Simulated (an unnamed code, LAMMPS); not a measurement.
# What went wrong? glassy 29BaO-71TiO2 (mol %) (65 atoms)

Program: the unnamed code. The cell: 7 Ba, 17 Ti and 41 O.

File input.yaml:

```yaml
crystal:
  lattice:
    - [9.83355, 0.0, 0.0]
    - [0.0, 9.83355, 0.0]
    - [0.0, 0.0, 9.83355]
  atoms:
    - { symbol: Ba, position: [0.96473, 0.66948, 0.57362] }
    - { symbol: Ba, position: [0.33686, 0.66266, 0.11551] }
    - { symbol: Ba, position: [0.4686, 0.21545, 0.66589] }
    - { symbol: Ba, position: [0.00648, 0.18697, 0.68254] }
    - { symbol: Ba, position: [0.1386, 0.24847, 0.3756] }
    - { symbol: Ba, position: [0.72333, 0.77646, 0.1408] }
    - { symbol: Ba, position: [0.64071, 0.16055, 0.0811] }
    - { symbol: Ti, position: [0.27889, 0.27202, 0.00229] }
    - { symbol: Ti, position: [0.61991, 0.65003, 0.49202] }
    - { symbol: Ti, position: [0.4589, 0.34924, 0.28528] }
    - { symbol: Ti, position: [0.07575, 0.86482, 0.86575] }
    - { symbol: Ti, position: [0.42188, 0.93618, 0.93407] }
    - { symbol: Ti, position: [0.42773, 0.9855, 0.30091] }
    - { symbol: Ti, position: [0.30262, 0.56317, 0.49058] }
    - { symbol: Ti, position: [0.79739, 0.3549, 0.36306] }
    - { symbol: Ti, position: [0.96997, 0.1492, 0.05839] }
    - { symbol: Ti, position: [0.83109, 0.44738, 0.91761] }
    - { symbol: Ti, position: [0.78193, 0.00161, 0.45028] }
    [... 41 atom lines left out ...]
    - { symbol: O, position: [0.87841, 0.82237, 0.85709] }
    - { symbol: O, position: [0.9603, 0.95836, 0.4133] }
    - { symbol: O, position: [0.01947, 0.04643, 0.9077] }
    - { symbol: O, position: [0.24514, 0.09564, 0.56048] }
    - { symbol: O, position: [0.44015, 0.92708, 0.47188] }
    - { symbol: O, position: [0.88993, 0.23896, 0.21305] }
kpoints:
  mp_grid: { grid: [1, 1, 1] }
hamiltonian:
  xc: pbe
scf:
  occupations: { method: fixed }
  max_iter: 50
output:
  forces: true
basis:
  ecutwfc: "40 Ry/bohr"
```

Started as:

```console
$ dft run input.yaml --threads 4 --pin off --max-ram 8192MiB --backend cpu --events-out ev --progress --plain --runs-dir out
```

Output:

```text
Error: YAML parse error: error: line 82 column 12: unknown unit factor `Ry/bohr`
  --> <input>:82:12
   |
80 |   forces: true
81 | basis:
82 |   ecutwfc: "40 Ry/bohr"
   |            ^ unknown unit factor `Ry/bohr`
```

The job ended after 0.03 s (4 threads of Arm Neoverse V1, shared host; peak memory 0.022 GiB).

Q: Name the fault and the fix.

A cutoff in the wrong unit: basis.ecutwfc = "40 Ry/bohr".

The fix is to take out basis.ecutwfc.

The program refused it before any cycle.

[Logs are printed without paths, hosts, clocks, repeated set-up lines and the standing remarks that a program may print on its own settings, such as how far it seeks lower states.]

[Hosts, paths, dates, database ids (printed as entryN), source tags and the programs' standing remarks are cut or masked in the printed files.]
